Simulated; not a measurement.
# armchair MoSe2 nanoribbon (N = 8, bare edges): bands under strain

Wanted: the relaxed geometry and the bands of the armchair MoSe2 nanoribbon (N = 8, bare edges).

Calculated with an electronic-structure code; DFT PBE, plane waves, PAW; relaxation of a wire's period, in the first sound run; inputs show where later runs differ.

### Step 1. The structure

The cell holds 24 atoms: 8 Mo and 16 Se. Its edges and angles: a = 18.620 Å, b = 10.340 Å, c = 5.750 Å, α = 90.0°, β = 90.0°, γ = 90.0°. Vacuum lies along a and b. The structure's axis is c.

### Step 2. Relaxing the period

Band widths follow the bond lengths, so the wire is relaxed first. The atoms and the third cell vector are free; the box across stays fixed as vacuum. Moments are seeded so that a magnetic state can form if it lies lower. A Fermi-Dirac smearing is set since the result may be a metal. The pressure printed is a third of the stress's trace over the whole box, vacuum included; only the stress along the axis is relaxed.

input.yaml

```yaml
crystal:
  lattice:
    - [18.62, 0.0, 0.0]
    - [0.0, 10.34, 0.0]
    - [0.0, 0.0, 5.7504086811]
  atoms:
    - { symbol: Mo, position: [0.187969925, 0.5, 0.0], spin: 0.3 }
    - { symbol: Mo, position: [0.366272825, 0.5, 0.0] }
    - { symbol: Mo, position: [0.544575725, 0.5, 0.0] }
    - { symbol: Mo, position: [0.722878625, 0.5, 0.0] }
    - { symbol: Se, position: [0.187969925, 0.661508704, 0.333333333] }
    - { symbol: Se, position: [0.187969925, 0.338491296, 0.333333333] }
    - { symbol: Se, position: [0.366272825, 0.661508704, 0.333333333] }
    - { symbol: Se, position: [0.366272825, 0.338491296, 0.333333333] }
    - { symbol: Se, position: [0.544575725, 0.661508704, 0.333333333] }
    - { symbol: Se, position: [0.544575725, 0.338491296, 0.333333333] }
    - { symbol: Se, position: [0.722878625, 0.661508704, 0.333333333] }
    - { symbol: Se, position: [0.722878625, 0.338491296, 0.333333333] }
    - { symbol: Mo, position: [0.277121375, 0.5, 0.5] }
    - { symbol: Mo, position: [0.455424275, 0.5, 0.5] }
    - { symbol: Mo, position: [0.633727175, 0.5, 0.5] }
    - { symbol: Mo, position: [0.812030075, 0.5, 0.5], spin: 0.3 }
    - { symbol: Se, position: [0.277121375, 0.661508704, 0.833333333] }
    - { symbol: Se, position: [0.277121375, 0.338491296, 0.833333333] }
    - { symbol: Se, position: [0.455424275, 0.661508704, 0.833333333] }
    - { symbol: Se, position: [0.455424275, 0.338491296, 0.833333333] }
    - { symbol: Se, position: [0.633727175, 0.661508704, 0.833333333] }
    - { symbol: Se, position: [0.633727175, 0.338491296, 0.833333333] }
    - { symbol: Se, position: [0.812030075, 0.661508704, 0.833333333] }
    - { symbol: Se, position: [0.812030075, 0.338491296, 0.833333333] }
magnetization:
  spin_polarized: true
kpoints:
  mp_grid: { grid: [1, 1, 14] }
scf:
  occupations: { method: fermi_dirac, width: 0.05 }
hamiltonian:
  xc: pbe
relax:
  cell: { fix: [a, b, alpha, beta, gamma] }
  max_steps: 45
  f_tol: 0.03
```

Command:

```console
dft run input.yaml --threads 4 --pin off --max-ram 16384MiB --backend cpu --events-out ev --progress --plain --runs-dir out
```

Numbers of over 12 decimals in the logs are rounded to 6 here.

Output:

```text
Engine: dft, aarch64-unknown-linux-gnu
Pseudopotentials: kind: paw
Pseudopotential: Mo, paw, valence charge 14, recommended cutoff 420 eV (normal), Mo.paw
Pseudopotential: Se, paw, valence charge 16, recommended cutoff 420 eV (normal), Se.paw
Functional definition: PBE
  parameter kappa = 0.804
  parameter beta = 0.066725
  exchange = pbe_x(kappa = kappa, mu = beta*pi^2/3)
  correlation = pbe_c(beta = beta)
Crystal: 24 atoms, lattice volume = 1107.131 Å³
Basis set: ecut = 420 eV, 21711 PW (Γ), exchange–correlation on 250×144×80 points (8 copies of the dense FFT grid, shifted against one another)
Bands: 222, of which v1, the nominal top of the filled ones, is band 184 counted from 1 (183 counted from 0)
Symmetry: 4 space group operations
Space group: Pmc21 (ITA 26), of the structure as read, at distance tolerance 1.0e-4 Å
Magnetic group: BNS 26.66 (UNI 164), of the structure as read, at distance tolerance 1.0e-4 Å
k-points: 8 of 14 (time reversal used)
Non-local potential: Mo, projectors of the file, l = 0: 3, l = 1: 2, l = 2: 2, l = 3: 1
Non-local potential: Se, projectors of the file, l = 0: 2, l = 1: 2, l = 2: 3, l = 3: 1
PAW form: soft (Blöchl's): semilocal exchange-correlation on the pseudo side does not see the compensation charge
PAW one-centre angular grid: Mo, 590 points (default); XC on 64 Gauss nodes
PAW one-centre angular grid: Se, 590 points (default); XC on 64 Gauss nodes
Initial density: superposition of atomic densities (neutral atoms: chi_scale 0, normalization atom)
Starting moments: Σ|m| = 0.6 μB on 2 of 24 sites
Initial wavefunctions: pseudopotential atomic-orbital guess
Functional: x = pbe(κ = 0.804, μ = 0.219515), c = pbe(β = 0.066725)
SCF iter   1: F=—  HF=-127170.560845 eV  |F-HF|=—  |Δ(HF+E_count)|=         —  Δρ=2.45e-2 (↑2.45e-2 ↓2.39e-2)  dr2=4.36e1  dr2_m=6.27e-3  M=0.187 μB ∫|m|=0.616 μB  β_m=0.30  ethr=3.10e-3  ⟨swp⟩=6.4  Hψ=12537  notcnv=0  defer=74
Mixer restart at iter 1: flushing history
preconditioner: auto → LDOS  [metal: Δε(μ)=0.037 eV  Ē_g=8.205 eV  σ=0.050 eV  W_gap=0.18  n_scr=210 (ndim 8)  ℏωp=13.4 eV  f_vac=0.503  D(μ)=3.54/eV (n_scr^D=10)]
spin=Collinear: LDOS preconditioning applied to the charge; magnetization (m = ρ↑ − ρ↓) channel mixes plain (no charge-response kernel on spin).
SCF iter   2: F=—  HF=-127163.159208 eV  |F-HF|=—  |Δ(HF+E_count)|=    7.40e0  Δρ=1.04e-2 (↑1.04e-2 ↓1.01e-2)  dr2=1.18e1  dr2_m=4.32e-3  M=0.063 μB ∫|m|=0.652 μB  β_m=0.31  ethr=3.10e-3  ⟨swp⟩=3.0  Hψ=6060  notcnv=0  defer=368
preconditioner: auto → Resta (q_TF=auto, 2.271 Å⁻¹)  ε∞=4.1  [insulator: Δε(μ)=0.203 eV  Ē_g=7.634 eV  σ=0.050 eV  W_gap=0.77  n_scr=210 (ndim 8)  ℏωp=13.4 eV  f_vac=0.509  D(μ)=1.47/eV (n_scr^D=2)  ε∞_Penn≈4.1  vacuum switching on, ρ_ref=4.2e-3 e/Å³]
spin=Collinear: Resta preconditioning applied to the charge; magnetization (m = ρ↑ − ρ↓) channel mixes plain (no charge-response kernel on spin).
SCF iter   3: F=—  HF=-127162.087174 eV  |F-HF|=—  |Δ(HF+E_count)|=    1.07e0  Δρ=7.10e-3 (↑7.10e-3 ↓7.08e-3)  dr2=2.95e0  dr2_m=1.84e-3  M=0.119 μB ∫|m|=0.624 μB  β_m=0.39  ethr=3.10e-3  ⟨swp⟩=2.9  Hψ=4449  notcnv=0  defer=310
SCF iter   4: F=—  HF=-127161.728470 eV  |F-HF|=—  |Δ(HF+E_count)|=   3.59e-1  Δρ=4.98e-3 (↑4.98e-3 ↓4.89e-3)  dr2=2.44e0  dr2_m=8.70e-4  M=0.119 μB ∫|m|=0.591 μB  β_m=0.37  ethr=8.03e-4  ⟨swp⟩=2.2  Hψ=4606  notcnv=0  defer=310
SCF iter   5: F=—  HF=-127161.474689 eV  |F-HF|=—  |Δ(HF+E_count)|=   2.54e-1  Δρ=2.09e-3 (↑2.09e-3 ↓2.09e-3)  dr2=2.66e-1  dr2_m=4.83e-4  M=0.089 μB ∫|m|=0.581 μB  β_m=0.40  ethr=6.64e-4  ⟨swp⟩=2.1  Hψ=4365  notcnv=0  defer=316
SCF iter   6: F=—  HF=-127161.469274 eV  |F-HF|=—  |Δ(HF+E_count)|=         —  Δρ=1.08e-3 (↑9.72e-4 ↓1.08e-3)  dr2=5.18e-2  dr2_m=2.17e-3  M=0.063 μB ∫|m|=0.409 μB  β_m=0.40  ethr=7.22e-5  ⟨swp⟩=2.0  Hψ=4736  notcnv=0  defer=316
SCF iter   7: F=—  HF=-127161.472865 eV  |F-HF|=—  |Δ(HF+E_count)|=   3.59e-3  Δρ=5.82e-4 (↑5.82e-4 ↓5.38e-4)  dr2=9.95e-3  dr2_m=1.28e-3  M=0.052 μB ∫|m|=0.368 μB  β_m=0.60  ethr=1.41e-5  ⟨swp⟩=2.0  Hψ=3855  notcnv=0  defer=316
SCF iter   8: F=—  HF=-127161.478396 eV  |F-HF|=—  |Δ(HF+E_count)|=   5.53e-3  Δρ=4.99e-4 (↑4.82e-4 ↓4.99e-4)  dr2=2.10e-2  dr2_m=6.17e-4  M=0.041 μB ∫|m|=0.299 μB  β_m=0.55  ethr=2.70e-6  ⟨swp⟩=2.0  Hψ=4708  notcnv=0  defer=316
SCF iter   9: F=—  HF=-127161.478135 eV  |F-HF|=—  |Δ(HF+E_count)|=   2.61e-4  Δρ=2.88e-4 (↑2.43e-4 ↓2.88e-4)  dr2=4.89e-3  dr2_m=3.00e-4  M=0.033 μB ∫|m|=0.245 μB  β_m=0.49  ethr=2.70e-6  ⟨swp⟩=2.0  Hψ=4448  notcnv=0  defer=316
SCF iter  10: F=—  HF=-127161.477974 eV  |F-HF|=—  |Δ(HF+E_count)|=   1.61e-4  Δρ=1.66e-4 (↑1.66e-4 ↓1.45e-4)  dr2=2.72e-4  dr2_m=1.88e-4  M=0.027 μB ∫|m|=0.208 μB  β_m=0.68  ethr=1.33e-6  ⟨swp⟩=2.0  Hψ=3899  notcnv=0  defer=316
SCF iter  11: F=—  HF=-127161.478176 eV  |F-HF|=—  |Δ(HF+E_count)|=   2.01e-4  Δρ=1.04e-4 (↑1.04e-4 ↓9.03e-5)  dr2=4.58e-5  dr2_m=9.08e-5  M=0.019 μB ∫|m|=0.147 μB  β_m=0.84  ethr=7.39e-8  ⟨swp⟩=2.0  Hψ=6557  notcnv=0  defer=316
SCF iter  12: F=—  HF=-127161.478306 eV  |F-HF|=—  |Δ(HF+E_count)|=   1.30e-4  Δρ=6.78e-5 (↑5.96e-5 ↓6.78e-5)  dr2=8.29e-5  dr2_m=3.43e-5  M=0.012 μB ∫|m|=0.093 μB  β_m=0.92  ethr=1.25e-8  ⟨swp⟩=3.0  Hψ=6979  notcnv=0  defer=316
SCF iter  13: F=—  HF=-127161.478383 eV  |F-HF|=—  |Δ(HF+E_count)|=   7.72e-5  Δρ=5.46e-5 (↑5.15e-5 ↓5.46e-5)  dr2=2.95e-4  dr2_m=7.99e-6  M=0.006 μB ∫|m|=0.046 μB  β_m=0.77  ethr=1.25e-8  ⟨swp⟩=2.9  Hψ=6700  notcnv=0  defer=316  recentre
SCF iter  14: F=—  HF=-127161.478358 eV  |F-HF|=—  |Δ(HF+E_count)|=   2.47e-5  Δρ=4.11e-5 (↑4.11e-5 ↓2.59e-5)  dr2=5.47e-5  dr2_m=7.70e-6  M=0.006 μB ∫|m|=0.046 μB  β_m=0.68  ethr=1.25e-8  ⟨swp⟩=2.0  Hψ=6444  notcnv=0  defer=316
SCF iter  15: F=—  HF=-127161.478371 eV  |F-HF|=—  |Δ(HF+E_count)|=   1.23e-5  Δρ=1.28e-5 (↑1.19e-5 ↓1.28e-5)  dr2=9.54e-6  dr2_m=1.04e-6  M=0.002 μB ∫|m|=0.016 μB  β_m=0.74  ethr=1.25e-8  ⟨swp⟩=2.0  Hψ=6552  notcnv=0  defer=316
SCF iter  16: F=—  HF=-127161.478372 eV  |F-HF|=—  |Δ(HF+E_count)|=   1.14e-6  Δρ=9.47e-6 (↑8.87e-6 ↓9.47e-6)  dr2=6.69e-6  dr2_m=4.55e-7  M=0.001 μB ∫|m|=0.010 μB  β_m=0.73  ethr=2.59e-9  ⟨swp⟩=2.0  Hψ=6525  notcnv=0  defer=316
SCF iter  17: F=—  HF=-127161.478372 eV  |F-HF|=—  |Δ(HF+E_count)|=   6.87e-7  Δρ=6.88e-6 (↑5.77e-6 ↓6.88e-6)  dr2=1.87e-6  dr2_m=2.57e-7  M=0.001 μB ∫|m|=0.007 μB  β_m=0.85  ethr=1.82e-9  ⟨swp⟩=2.0  Hψ=4763  notcnv=0  defer=316
[...]
SCF iter   4: F=—  HF=-127162.357775 eV  |F-HF|=—  |Δ(HF+E_count)|=   2.07e-9  Δρ=3.92e-7 (↑3.75e-7 ↓3.92e-7)  dr2=1.16e-8  dr2_m=1.79e-11  M=-0.000 μB ∫|m|=0.000 μB  β_m=0.49  ethr=5.67e-12  ⟨swp⟩=2.0  Hψ=4214  notcnv=0
SCF iter   5: F=—  HF=-127162.357775 eV  |F-HF|=—  |Δ(HF+E_count)|=  1.89e-10  Δρ=1.75e-7 (↑1.57e-7 ↓1.75e-7)  dr2=2.04e-9  dr2_m=1.29e-11  M=-0.000 μB ∫|m|=0.000 μB  β_m=0.53  ethr=3.16e-12  ⟨swp⟩=1.0  Hψ=3552  notcnv=0
SCF iter   6: F=—  HF=-127162.357775 eV  |F-HF|=—  |Δ(HF+E_count)|=  4.37e-11  Δρ=9.09e-8 (↑8.27e-8 ↓9.09e-8)  dr2=6.52e-10  dr2_m=9.24e-12  M=-0.000 μB ∫|m|=0.000 μB  β_m=0.47  ethr=1.00e-12  ⟨swp⟩=1.7  Hψ=3584  notcnv=0
SCF iter   7: F=—  HF=-127162.357775 eV  |F-HF|=—  |Δ(HF+E_count)|=  5.82e-11  Δρ=6.75e-8 (↑6.75e-8 ↓3.80e-8)  dr2=2.87e-10  dr2_m=3.04e-12  M=-0.000 μB ∫|m|=0.000 μB  β_m=0.54  ethr=1.00e-12  ⟨swp⟩=1.0  Hψ=3552  notcnv=0
SCF iter   8: F=—  HF=-127162.357775 eV  |F-HF|=—  |Δ(HF+E_count)|=  5.82e-11  Δρ=2.33e-8 (↑2.33e-8 ↓1.82e-8)  dr2=1.95e-11  dr2_m=3.32e-12  M=-0.000 μB ∫|m|=0.000 μB  β_m=0.63  ethr=1.00e-12  ⟨swp⟩=3.0  Hψ=7782  notcnv=0
SCF iter   9: F=-127162.357775 eV  HF=-127162.357775 eV  |F-HF|=1.31e-10  |Δ(HF+E_count)|=  4.37e-11  Δρ=4.73e-8 (↑4.73e-8 ↓2.88e-8)  dr2=1.85e-10  dr2_m=1.34e-12  M=-0.000 μB ∫|m|=0.000 μB  ethr=1.00e-12  ⟨swp⟩=1.0  Hψ=7168  notcnv=0
the starting moments were not kept: the SCF closed with an absolute magnetisation of 2.2e-5 μB, where they sum to 0.6 μB in size (2 sites). That is at most 0.1 of that sum. Measured as dr2_m measures the in/out step, that magnetisation stands 2.0e-11 eV from none, at or under the dr2_threshold of 2.4e-10 eV: it is no larger than a step whose dr2_m would equal this threshold.
SCF 8 converged in 9 iterations: F = -127162.357775 eV  dr2 = 1.85e-10
relax step   8: F+E_penalty+E_count = -127162.35777488 eV  Δ(F+E_penalty+E_count) = +5.020e-4 eV  max|allowed force component| = 2.036e-2 eV/Å  Δτ_max = 0.0000 Å  P = +0.014 GPa  Ω = 1098.189 Å³  fix = [a, b, alpha, beta, gamma]  reactions: a -0.012, b +0.056 GPa  stress off target by 2.38e-3 GPa on what of the cell is left free  SCF on the basis re-selected at this cell (its energy is not comparable with the rows above)  (9 SCF iters)
basis re-selected at this cell: Δ(F+E_penalty+E_count) = +5.020e-4 eV, ΔP = +0.000 GPa vs the last step (what re-selecting the basis moved, of the pressure what is left beyond the Pulay correction that the steps carried, after the strain that the cell walked since its last selection, with what the two solves' SCF thresholds leave and, on support functions, any second-order correction that the steps lacked; it is no m [...]
SCF converged after 9 iterations
Magnetization: -0.0000 μB (184.0000 up, 184.0000 down)
Absolute magnetization: 0.0000 μB (∫|ρ↑−ρ↓|, with the PAW one-centre terms)
Spin contamination: 0.0000 ħ² per cell (⟨S²⟩ above its minimum at these occupations)
Per-site moments (μB) at R_I (Å): [(-3.6181972527876544e-6, 1.005843), (3.2570481744876273e-7, 1.049316), (1.1123251437808496e-7, 1.044211), (5.907600234530064e-7, 1.032897), (9.381296952751311e-7, 1.005843), (9.381296951126074e-7, 1.005843), (-9.174652756097554e-10, 1.049681), (-9.174652352442483e-10, 1.049681), (1.7323560421190887e-8, 1.044211), (1.732356037723189e-8, 1.044211), (6.802505248229092e-8, 1.032698), (6 [...]
Free energy (F): -127162.357775 eV
Harris-Foulkes:  -127162.357775 eV  (|F-HF|=1.31e-10)
Internal energy: -127162.341931 eV  (E = F + TS)
E sigma→0 (E₀):  -127162.349853 eV
Entropy (-TS):   -0.015844 eV (-0.660 meV/atom)
Fermi energy:    2.665244 eV
--- Per-component energies (eV) ---
  E_band       = -10030.627478
  E_kinetic    = 5418.042105
  E_local      = -159789.916667  (includes V_loc(G=0)·N_el)
  E_nonlocal   = -8381.427352
  E_hartree    = 76885.633283
  E_xc         = -3130.025021
  E_vxc        = -3395.424727  (∫ρ·V_xc dr)
  E_paw        = -56193.837231  (= ΣΔE_a)
  E_vpaw       = 2346.841360  (= ΣTr[D̂ρ^β])
  E_aug_tail   = -0.009076  (compensation charges beyond the density's cutoff)
  E_ewald      = 18029.198028
  E_smearing   = -0.015844  (= −TS)
  E_closure    = -0.000000  (closes the sum)
  Σ components = -127162.357775   (vs F -127162.357775, Δ=0.00e0)
--- Forces (eV/Å), atoms counted from 1 ---
  atom   1  Mo     0.01028777     0.00000000    -0.00803177
  atom   2  Mo    -0.01404914     0.00000000     0.00780244
  atom   3  Mo     0.00920866     0.00000000     0.00465519
  atom   4  Mo     0.02036345     0.00000000    -0.00954248
  atom   5  Se     0.00347446     0.01057474     0.00039699
  atom   6  Se     0.00347446    -0.01057474     0.00039699
  atom   7  Se     0.00652123    -0.00335600    -0.00470831
  atom   8  Se     0.00652123     0.00335600    -0.00470831
  atom   9  Se    -0.00045111    -0.01277867     0.00441976
  atom  10  Se    -0.00045111     0.01277867     0.00441976
  atom  11  Se    -0.00206359    -0.00587244     0.00244847
  atom  12  Se    -0.00206359     0.00587244     0.00244847
  atom  13  Mo    -0.02036345     0.00000000    -0.00954248
  atom  14  Mo    -0.00920866     0.00000000     0.00465519
  atom  15  Mo     0.01404914     0.00000000     0.00780244
  atom  16  Mo    -0.01028777     0.00000000    -0.00803177
  atom  17  Se     0.00206359    -0.00587244     0.00244847
  atom  18  Se     0.00206359     0.00587244     0.00244847
  atom  19  Se     0.00045111    -0.01277867     0.00441976
  atom  20  Se     0.00045111     0.01277867     0.00441976
  atom  21  Se    -0.00652123    -0.00335600    -0.00470831
  atom  22  Se    -0.00652123     0.00335600    -0.00470831
  atom  23  Se    -0.00347446     0.01057474     0.00039699
  atom  24  Se    -0.00347446    -0.01057474     0.00039699
  max |Σ_I F_I| component: 5.56e-6 eV/Å
--- Stress (GPa, compression-positive) ---
       -0.012431       0.000000       0.000000
        0.000000       0.056399       0.000000
        0.000000       0.000000      -0.002384
  P = ⅓ Tr σ = 0.0139 GPa (0.139 kbar)
--- Relaxed structure (7 steps of the walk, 7 accepted, 1 SCFs on fresh bases) ---
  F+E_penalty+E_count = -127162.35777488 eV   max|allowed force component| = 2.036e-2 eV/Å   (the final SCF, on the basis selected at the relaxed cell)
  cell:  # Å, volume = 1098.1892 Å³
    - [18.62, 0.0, 0.0]
    - [0.0, 10.34, 0.0]
    - [0.0, 0.0, 5.703966]
  atoms:
    - { symbol: Mo, position: [0.207556, 0.5, 0.025545] }
    - { symbol: Mo, position: [0.365000, 0.5, -0.014203] }
    - { symbol: Mo, position: [0.543497, 0.5, 0.000997429] }
    - { symbol: Mo, position: [0.728706, 0.5, 0.018606] }
    - { symbol: Se, position: [0.182923, 0.660051, 0.329034] }
    - { symbol: Se, position: [0.182923, 0.339949, 0.329034] }
    - { symbol: Se, position: [0.363259, 0.654900, 0.332420] }
    - { symbol: Se, position: [0.363259, 0.345100, 0.332420] }
    - { symbol: Se, position: [0.544075, 0.662913, 0.332265] }
    - { symbol: Se, position: [0.544075, 0.337087, 0.332265] }
    - { symbol: Se, position: [0.721769, 0.673437, 0.324142] }
    - { symbol: Se, position: [0.721769, 0.326563, 0.324142] }
    - { symbol: Mo, position: [0.271294, 0.5, 0.518606] }
    - { symbol: Mo, position: [0.456503, 0.5, 0.500997] }
    - { symbol: Mo, position: [0.635000, 0.5, 0.485797] }
    - { symbol: Mo, position: [0.792444, 0.5, 0.525545] }
    - { symbol: Se, position: [0.278231, 0.673437, 0.824142] }
    - { symbol: Se, position: [0.278231, 0.326563, 0.824142] }
    - { symbol: Se, position: [0.455925, 0.662913, 0.832265] }
    - { symbol: Se, position: [0.455925, 0.337087, 0.832265] }
    - { symbol: Se, position: [0.636741, 0.654900, 0.832420] }
    - { symbol: Se, position: [0.636741, 0.345100, 0.832420] }
    - { symbol: Se, position: [0.817077, 0.660051, 0.829034] }
    - { symbol: Se, position: [0.817077, 0.339949, 0.829034] }
```

The job ended after 24 min (4 threads of Arm Neoverse V2, shared host; peak memory 5.6 GiB).

Step by step:

```csv
step,energy less that of the first step (eV),largest force component (eV/Å),pressure (GPa),volume (Å³)
1,0.0000,1.7846,-0.95,1107.13
2,-0.6375,0.4518,0.34,1095.82
3,-0.8126,0.1793,0.19,1089.90
4,-0.8659,0.1657,-0.03,1095.57
5,-0.8692,0.2059,-0.03,1098.52
6,-0.8792,0.0580,0.02,1097.67
7,-0.8799,0.0203,0.01,1098.19
8*,-0.8794,0.0204,0.01,1098.19
```

Relaxation steps marked * repeat the geometry before them on a plane-wave basis chosen anew for their cell, so energy and pressure can jump there.

The run keeps the 4 symmetry operations that it works with, so distortions that break them were not tested.

```csv
cell as run,before,after,change
c (Å),5.750,5.704,-0.8 %
```

The atoms that moved most (Å, along periodic axes as changes of fractional coordinates times the final cell, across vacuum about the mean position):

```csv
atom,dx,dy,dz,length
Mo16,-0.365,0.000,0.146,0.393
Mo1,0.365,0.000,0.146,0.393
Mo4,0.109,0.000,0.106,0.152
Mo13,-0.109,0.000,0.106,0.152
Se11,-0.021,0.123,-0.052,0.136
Se17,0.021,0.123,-0.052,0.136
Se12,-0.021,-0.123,-0.052,0.136
Se18,0.021,-0.123,-0.052,0.136
```

This step gave:

| Quantity | Value |
| --- | --- |
| energy at zero smearing | -127162.3499 eV |
| cell length along the wire | 5.704 Å |

The cell's length comes to 5.704 Å with no moment.

[end of part 1 of 3]

[Logs are printed without paths, hosts, clocks, repeated set-up lines and the standing remarks that a program may print on its own settings, such as how far it seeks lower states.]

[Hosts, paths, dates, database ids (printed as entryN), source tags and the programs' standing remarks are cut or masked in the printed files.]
